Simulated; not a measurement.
## SrSe4S (built on the sites of a database entry of SrSO4): a soft mode frozen in

Wanted: the energy along a soft mode of SrSe4S (built on the sites of a database entry of SrSO4) and the structure at the end.

Method: DFT PBE, scalar-relativistic, plane waves, norm-conserving pseudopotentials.

Most raw output is cut from this account.

The structure was built from a prototype and need not be the compound's stable phase.

### 1. Set-up

Symmetry: F-43m, No. 216, cubic system. Conventional cell: a = 9.519 Å, b = 9.519 Å, c = 9.519 Å, α = 90.00°, β = 90.00°, γ = 90.00°. Sr has 12 Se at 3.92 Å nearest. S has 4 Se at 2.26 Å nearest. Nearest to Se lie 1 S at 2.26 Å and 3 Sr at 3.92 Å. Farther neighbours and most contacts between anions are not listed.

Structure file:

```cif
data_structure
_symmetry_space_group_name_H-M 'F-43m'
_symmetry_Int_Tables_number 216
_cell_length_a 9.5192
_cell_length_b 9.5192
_cell_length_c 9.5192
_cell_angle_alpha 90.000
_cell_angle_beta 90.000
_cell_angle_gamma 90.000
_cell_volume 862.58
loop_
_atom_site_label
_atom_site_type_symbol
_atom_site_symmetry_multiplicity
_atom_site_Wyckoff_symbol
_atom_site_fract_x
_atom_site_fract_y
_atom_site_fract_z
_atom_site_occupancy
Sr1 Sr 4 b 0.50000 0.00000 0.00000 1
S1 S 4 a 0.00000 0.00000 0.00000 1
Se1 Se 16 e 0.36280 0.13720 0.36280 1
```

### 2. Zone-centre response

The cell comes from relaxations at this level that are not shown. The zone centre is the only wavevector solved here; it holds the modes that light can see, as far as symmetry allows. No field response is asked, since the mesh shows no gap.

Contents of input.yaml:

```yaml
crystal:
  lattice:
    - [0.0, 4.7595965469, 4.7595965469]
    - [4.7595965469, 0.0, 4.7595965469]
    - [4.7595965469, 4.7595965469, 0.0]
  atoms:
    - { symbol: Sr, position: [0.5, 0.5, 0.5] }
    - { symbol: S, position: [0.0, 0.0, 0.0] }
    - { symbol: Se, position: [0.8628027836, 0.8628027836, 0.8628027836] }
    - { symbol: Se, position: [0.4115916491, 0.8628027836, 0.8628027836] }
    - { symbol: Se, position: [0.8628027836, 0.4115916491, 0.8628027836] }
    - { symbol: Se, position: [0.8628027836, 0.8628027836, 0.4115916491] }
kpoints:
  mp_grid: { grid: [8, 8, 8] }
hamiltonian:
  xc: pbe
  pseudopotentials: { kind: nc }
scf:
  occupations: { method: methfessel_paxton, width: 0.2 }
output:
  eigenvalues: true
phonons:
  method: dfpt
```

Command:

```
$ dft run input.yaml --threads 8 --pin off --max-ram 14336MiB --backend cpu --events-out ev --progress --plain --runs-dir out
```

Elapsed: 4.1 min, on 8 threads of AMD EPYC 9R45 (Zen 5), shared host; peak memory 14 GiB; 32 min of CPU time.

This step gave:

```yaml
volume_per_atom: 35.94 Å³
gap_on_the_k_mesh: 0 eV
sum_rule_residual_before_enforcement: 5.00e-4 eV/Å²
point_group: -43m
highest_optical_mode_at_the_zone_centre_no_lo_to_term: 299.9 cm⁻¹
lowest_optical_zone_centre_mode: -128.7 cm⁻¹
```

Patterns of degenerate modes are one choice out of their space. The modes at Γ (shares of kinetic energy by element, %) (negative means imaginary):

```
mode  frequency (cm⁻¹)  symmetry  Sr %  S %  Se %
   1            -128.7        T1     0    0   100
   2            -128.7        T1     0    0   100
   3            -128.7        T1     0    0   100
   4             -71.9        T2    63    0    37
   5             -71.9        T2    63    0    37
   6             -71.9        T2    63    0    37
   7               0.0  acoustic    20    7    73
   8               0.0  acoustic    20    7    73
   9               0.0  acoustic    20    7    73
  10              40.8        T2    17    5    78
  11              40.8        T2    17    5    78
  12              40.8        T2    17    5    78
  13              46.5         E     0    0   100
  14              46.5         E     0    0   100
  15             176.7        A1     0    0   100
  16             299.9        T2     0   88    12
  17             299.9        T2     0   88    12
  18             299.9        T2     0   88    12
```

Displacements in mode 2 (-128.7 cm⁻¹), the largest set to 1:
```
Sr1  0.00  0.00  0.00
S2   0.00  0.00  0.00
Se3  0.44 -0.50  0.06
Se4 -0.44  0.56 -1.00
Se5 -0.50  0.50  1.00
Se6  0.50 -0.56 -0.06
```

Displacements in mode 10 (40.8 cm⁻¹), the largest set to 1:
```
Sr1 -0.54 -0.14  0.69
S2   0.48  0.12 -0.60
Se3 -0.33 -0.09  0.41
Se4  0.54 -0.95 -0.45
Se5 -0.55  0.14  0.19
Se6  0.76  1.00 -0.67
```

Before it was imposed, the acoustic sum rule was missed by 5.0e-4 eV/Å². Small misses are needed for a sound result but don't prove that mesh and cutoff are converged. The lowest optical mode is imaginary, 128.7i cm⁻¹, so the energy falls along it.

### 3. The mode frozen in, largest atomic shift 0 Å

The mode followed lies at Γ with frequency 71.9i cm⁻¹ and is 3-fold degenerate, one of the unstable modes though not the softest. At small amplitude the distorted cell has space group no. 160 by a symmetry search on the positions. The undistorted cell that holds it gives the zero of energy on the same k mesh.

input.yaml: that of step 2 with these lines changed.

```diff
@@ -20,4 +20,4 @@
 output:
+  forces: true
+  stress: true
   eigenvalues: true
-phonons:
-  method: dfpt
```

Elapsed: 4.5 s, on 8 threads; peak memory 2.3 GiB.

Numbers from this step:

- pressure: 0.001276 GPa
- energy from the undistorted cell: 0 meV/atom

The run ends at a pressure of 0.00 GPa, with forces up to 4.9e-4 eV/Å.

### 4. The mode frozen in, largest atomic shift 0.6 Å

The atoms are moved along the unstable eigenvector, the largest shift by 0.6 Å, with the cell fixed.

input.yaml, the sections that differ from step 3:

```yaml
crystal:
  lattice:
    - [0.0, 4.7595965469, 4.7595965469]
    - [4.7595965469, 0.0, 4.7595965469]
    - [4.7595965469, 4.7595965469, 0.0]
  atoms:
    - { symbol: Sr, position: [0.6091721193, 0.4636092936, 0.4636092936] }
    - { symbol: S, position: [-0.0094519351, 0.003150645, 0.003150645] }
    - { symbol: Se, position: [0.8179597673, 0.8880972061, 0.8880972061] }
    - { symbol: Se, position: [0.4288291348, 0.8570569551, 0.8570569551] }
    - { symbol: Se, position: [0.8179597673, 0.4058458205, 0.8880972061] }
    - { symbol: Se, position: [0.8179597673, 0.8880972061, 0.4058458205] }
# kpoints, hamiltonian, scf, output: as in step 3
```

It took 9.6 s on 8 threads; peak memory 3 GiB.

Numbers from this step:

```yaml
pressure: 1.109 GPa
energy_from_the_undistorted_cell: -45.78 meV/atom
```

The energy, extrapolated to zero smearing, is -45.78 meV/atom against the undistorted cell.

The run ends at a pressure of 1.11 GPa, with forces up to 0.46 eV/Å.

### 5. Energy along the mode, all amplitudes (two of the runs are shown above)

An imaginary frequency means negative curvature, so the energy should fall and then rise again as anharmonic terms take over.

Numbers from this step:

* depth at the lowest point sampled: 45.78 meV/atom
* largest atomic shift at that point: 0.6 Å

Table of energy from the parent by largest shift of an atom, one sign:

```
largest shift of an atom, one sign (Å)  energy from the parent (meV/atom)
                                 0.000                                  0
                                 0.040                             -0.355
                                 0.080                              -1.38
                                 0.140                              -4.05
                                 0.220                              -9.34
                                 0.320                              -18.0
                                 0.450                              -31.2
                                 0.600                              -45.8
```

Displacement at unit largest shift by atom:

```
atom   x (Å)   y (Å)   z (Å)   size
 Sr1  -0.577   0.577   0.577  0.999
  S2   0.050  -0.050  -0.050  0.087
 Se3   0.401  -0.155  -0.155  0.457
 Se4  -0.091   0.091   0.091  0.158
 Se5   0.155  -0.155  -0.401  0.457
 Se6   0.155  -0.401  -0.155  0.457
```

The lowest of the steps tried is the last one, at 0.6 Å, 45.8 meV/atom below the parent; the bottom of the well need not coincide with a step.

### 6. Relaxing from the distorted cell

Starting from the lowest point found, all atoms and the cell are let go, so that strain and other modes of the same symmetry can join in.

input.yaml: that of step 4 with these lines changed.

```diff
@@ -23 +23,6 @@
   eigenvalues: true
+relax:
+  adjacent_minimum: "off"
+  f_tol: 0.002
+  max_steps: 120
+  cell: { stress_tol: 0.03 }
```

The job ended after 2.8 min (8 threads; peak memory 3.6 GiB).

Relaxation path:

```
step  energy less that of the first step (eV)  largest force component (eV/Å)  pressure (GPa)  volume (Å³)
   1                                   0.0000                          0.2984            1.11       215.65
   2                                  -0.1341                          0.2382            0.50       220.60
   3                                  -0.2622                          0.2213            0.39       224.59
   4                                  -0.3691                          0.0704            0.57       231.12
   5                                  -0.3851                          0.1688           -0.63       244.23
   6                                  -0.4009                          0.0763           -0.09       241.65
   7                                  -0.4035                          0.0255            0.04       240.27
   8                                  -0.4041                          0.0146           -0.01       240.64
   9                                  -0.4042                          0.0163           -0.06       241.39
  10                                  -0.4044                          0.0015            0.00       241.15
 11*                                  -0.4119                          0.0015            0.12       241.15
  12                                  -0.4142                          0.0095            0.05       243.38
  13                                  -0.4151                          0.0028            0.00       246.09
  14                                  -0.4152                          0.0026            0.00       246.46
  15                                  -0.4152                          0.0062            0.01       246.55
  16                                  -0.4152                          0.0004            0.00       246.51
 17*                                  -0.4155                          0.0004            0.00       246.51
```

Relaxation steps marked * repeat the geometry before them on a plane-wave basis chosen anew for their cell, so energy and pressure can jump there. Relaxation step 15 was tried and not accepted.

The run keeps the 6 symmetry operations that it works with, so distortions that break them were not tested.

```
conventional cell, symmetrised  before   after   change
                         a (Å)   6.731   6.915   +2.7 %
                         b (Å)   6.731   6.915   +2.7 %
                         c (Å)  16.488  17.860   +8.3 %
              volume (Å³/atom)   35.94   41.08  +14.3 %
```

The atoms that moved most (Å, as changes of fractional coordinates times the final cell):

```
atom      dx      dy      dz  length
 Sr1  -0.479   0.479   0.479   0.830
  S2   0.171  -0.171  -0.171   0.297
 Se5   0.152  -0.152  -0.124   0.248
 Se6   0.152  -0.124  -0.152   0.248
 Se3   0.124  -0.152  -0.152   0.248
 Se4  -0.120   0.120   0.120   0.207
```

Numbers from this step:

* pressure: 0.002395 GPa
* volume per atom: 41.08 Å³

The distorted start has space group R3m; the relaxation ends in R3m.

### 7. The new phase in its own primitive cell

The relaxed structure is symmetrised, reduced to its primitive cell and relaxed tightly, as its phonons need.

Contents of input.yaml:

```yaml
crystal:
  lattice:
    - [3.4572832711, 1.9960634272, 5.9534201753]
    - [-3.4572832711, 1.9960634272, 5.9534201753]
    - [0.0, -3.9921268544, 5.9534201753]
  atoms:
    - { symbol: Sr, position: [0.4171320203, 0.4171320203, 0.4171320203] }
    - { symbol: S, position: [0.0197816209, 0.0197816209, 0.0197816209] }
    - { symbol: Se, position: [0.8999795491, 0.8999795491, 0.4235412495] }
    - { symbol: Se, position: [0.8454431373, 0.8454431373, 0.8454431373] }
    - { symbol: Se, position: [0.8999795491, 0.4235412495, 0.8999795491] }
    - { symbol: Se, position: [0.4235412495, 0.8999795491, 0.8999795491] }
kpoints:
  mp_grid: { grid: [6, 6, 6] }
hamiltonian:
  xc: pbe
  pseudopotentials: { kind: nc }
scf:
  occupations: { method: methfessel_paxton, width: 0.2 }
output:
  forces: true
  stress: true
  eigenvalues: true
relax:
  adjacent_minimum: "off"
  f_tol: 0.001
  max_steps: 60
  cell: { stress_tol: 0.01 }
```

Elapsed: 39 s, on 8 threads; peak memory 2.9 GiB; 4.9 min of CPU time.

Step by step:

```
step  energy less that of the first step (eV)  largest force component (eV/Å)  pressure (GPa)  volume (Å³)
   1                                   0.0000                          0.0012            0.00       246.51
   2                                   0.0000                          0.0020            0.00       246.61
   3                                   0.0000                          0.0014            0.00       246.79
   4                                   0.0000                          0.0051           -0.01       246.86
   5                                   0.0000                          0.0001            0.00       246.81
  6*                                   0.0000                          0.0001            0.00       246.81
```

Relaxation steps marked * repeat the geometry before them on a plane-wave basis chosen anew for their cell, so energy and pressure can jump there. Relaxation step 4 was tried and not accepted.

The run keeps the 6 symmetry operations that it works with, so distortions that break them were not tested.

```
conventional cell, symmetrised  before   after  change
                         a (Å)   6.915   6.914  -0.0 %
                         b (Å)   6.915   6.914  -0.0 %
                         c (Å)  17.860  17.887  +0.1 %
              volume (Å³/atom)   41.08   41.14  +0.1 %
```

Final coordinates:

```xyz
6
Lattice="3.4569 1.9958 5.9623 -3.4569 1.9958 5.9623 0.0000 -3.9916 5.9623" Properties=species:S:1:pos:R:3 pbc="T T T"
Sr    0.0000    0.0000    7.4611
S     0.0000    0.0000    0.3552
Se    0.0000    1.9017   13.2576
Se    0.0000    0.0000   15.1203
Se    1.6469   -0.9508   13.2576
Se   -1.6469   -0.9508   13.2576
```

Numbers from this step:

```
pressure        : 3.74e-4 GPa
volume per atom : 41.14 Å³
```

The largest force component left is 0.11 meV/Å and the pressure is 0.000 GPa, within the tolerances set. The cell now holds 41.14 Å³/atom.

### 8. Modes of the new phase, k-mesh 6×6×6

A relaxed structure may still be a saddle point, so its zone-centre modes are computed. No field response is asked, since the mesh shows no gap.

Contents of input.yaml:

```yaml
crystal:
  lattice:
    - [3.4568587528, 1.9958183315, 5.9623321438]
    - [-3.4568587528, 1.9958183315, 5.9623321438]
    - [0.0, -3.9916366629, 5.9623321438]
  atoms:
    - { symbol: Sr, position: [0.417123193, 0.417123193, 0.417123193] }
    - { symbol: S, position: [0.0198560264, 0.0198560264, 0.0198560264] }
    - { symbol: Se, position: [0.8999886322, 0.8999886322, 0.4235787556] }
    - { symbol: Se, position: [0.8453218868, 0.8453218868, 0.8453218868] }
    - { symbol: Se, position: [0.8999886322, 0.4235787556, 0.8999886322] }
    - { symbol: Se, position: [0.4235787556, 0.8999886322, 0.8999886322] }
kpoints:
  mp_grid: { grid: [6, 6, 6] }
hamiltonian:
  xc: pbe
  pseudopotentials: { kind: nc }
scf:
  occupations: { method: methfessel_paxton, width: 0.2 }
output:
  eigenvalues: true
phonons:
  method: dfpt
```

Wall time 3.4 min (8 threads); peak memory 8.6 GiB.

This step gave:

```
sum-rule residual before enforcement                    : 1.41e-4 eV/Å²
point group                                             : 3m
highest optical mode at the zone centre (no LO-TO term) : 263.2 cm⁻¹
lowest optical zone-centre mode                         : -75.41 cm⁻¹
```

Patterns of degenerate modes are one choice out of their space. The modes at Γ (shares of kinetic energy by element, %) (negative means imaginary):

```
mode  frequency (cm⁻¹)  symmetry  Sr %  S %  Se %
   1             -75.4         E     0    1    99
   2             -75.4         E     0    1    99
   3             -51.6         E    39    0    61
   4             -51.6         E    39    0    61
   5             -38.9        A2     0    0   100
   6             -16.7         E    41    1    58
   7             -16.7         E    41    1    58
   8               0.0  acoustic    20    7    73
   9               0.0  acoustic    20    7    73
  10               0.0  acoustic    20    7    73
  11              48.2        A1    80    2    18
  12             119.9         E     0    1    99
  13             119.9         E     0    1    99
  14             134.7        A1     0   10    90
  15             169.1        A1     0   40    60
  16             236.0        A1     0   41    59
  17             263.2         E     0   89    11
  18             263.2         E     0   89    11
```

Displacements in mode 2 (-75.4 cm⁻¹), the largest set to 1:
```
Sr1  0.00  0.00  0.00
S2  -0.03  0.18  0.00
Se3 -0.02 -0.11  1.00
Se4  0.01 -0.05  0.00
Se5  0.10  0.03 -0.64
Se6 -0.08  0.06 -0.36
```

Displacements in mode 4 (-51.6 cm⁻¹), the largest set to 1:
```
Sr1 -0.08 -0.87  0.00
S2   0.01  0.15  0.00
Se3  0.03 -0.36 -0.04
Se4  0.09  1.00  0.00
Se5  0.27  0.16  0.02
Se6 -0.30  0.11  0.03
```

Before it was imposed, the acoustic sum rule was missed by 1.4e-4 eV/Å². Small misses are needed for a sound result but don't prove that mesh and cutoff are converged. The lowest optical mode is imaginary, 75.4i cm⁻¹, so the energy falls along it.

### 9. Summary of results

```yaml
unstable_mode_of_the_parent: q = (0, 0, 0), 72i cm⁻¹
depth_at_the_lowest_point_sampled: 45.8 meV/atom
largest_atomic_shift_at_that_point: 0.6 Å
space_group_reached_within_0p01_a: R3m
energy_gained_over_the_parent_first_relaxation_on_the_mesh_of_the_frozen_mode: 115 meV/atom
volume_per_atom_phase_reached: 41.1 Å³
lowest_optical_zone_centre_mode_phase_reached: -75.4 cm⁻¹
highest_optical_mode_at_the_zone_centre_no_lo_to_term_phase_reached: 263 cm⁻¹
```

In words: Along this mode the structure falls into R3m, 115 meV/atom below the parent. At the parent's cell the well is 45.78 meV/atom deep on the steps tried, with its lowest point at a shift of 0.6 Å. That is the last step tried, so the steps alone don't bracket the bottom of the well. Relaxing atoms and cell changes the gain by +69.09 meV/atom against the lowest step (energies at zero smearing). Most of the total comes from this relaxation. The new phase still has an imaginary mode at the zone centre of its cell, so it is a saddle point on the way to a lower structure. Of the 3 patterns followed to their end from this parent, this one ends 326 meV/atom above the lowest, I-4. Each path keeps the symmetry of its pattern, so a lower phase may lie along a pattern not tried. With no gap, or one that is small against the smearing, the frequencies hang on the k mesh and the smearing, most of all near Kohn anomalies. A semilocal functional can close a gap that the real compound would have, so the metallic treatment may be an artefact of the level. The starting cell was built on a prototype and not taken from a measurement, so the phase need not exist.

[Logs are printed without paths, hosts, clocks, repeated set-up lines and the standing remarks that a program may print on its own settings, such as how far it seeks lower states.]

[Hosts, paths, dates, database ids (printed as entryN), source tags and the programs' standing remarks are cut or masked in the printed files.]
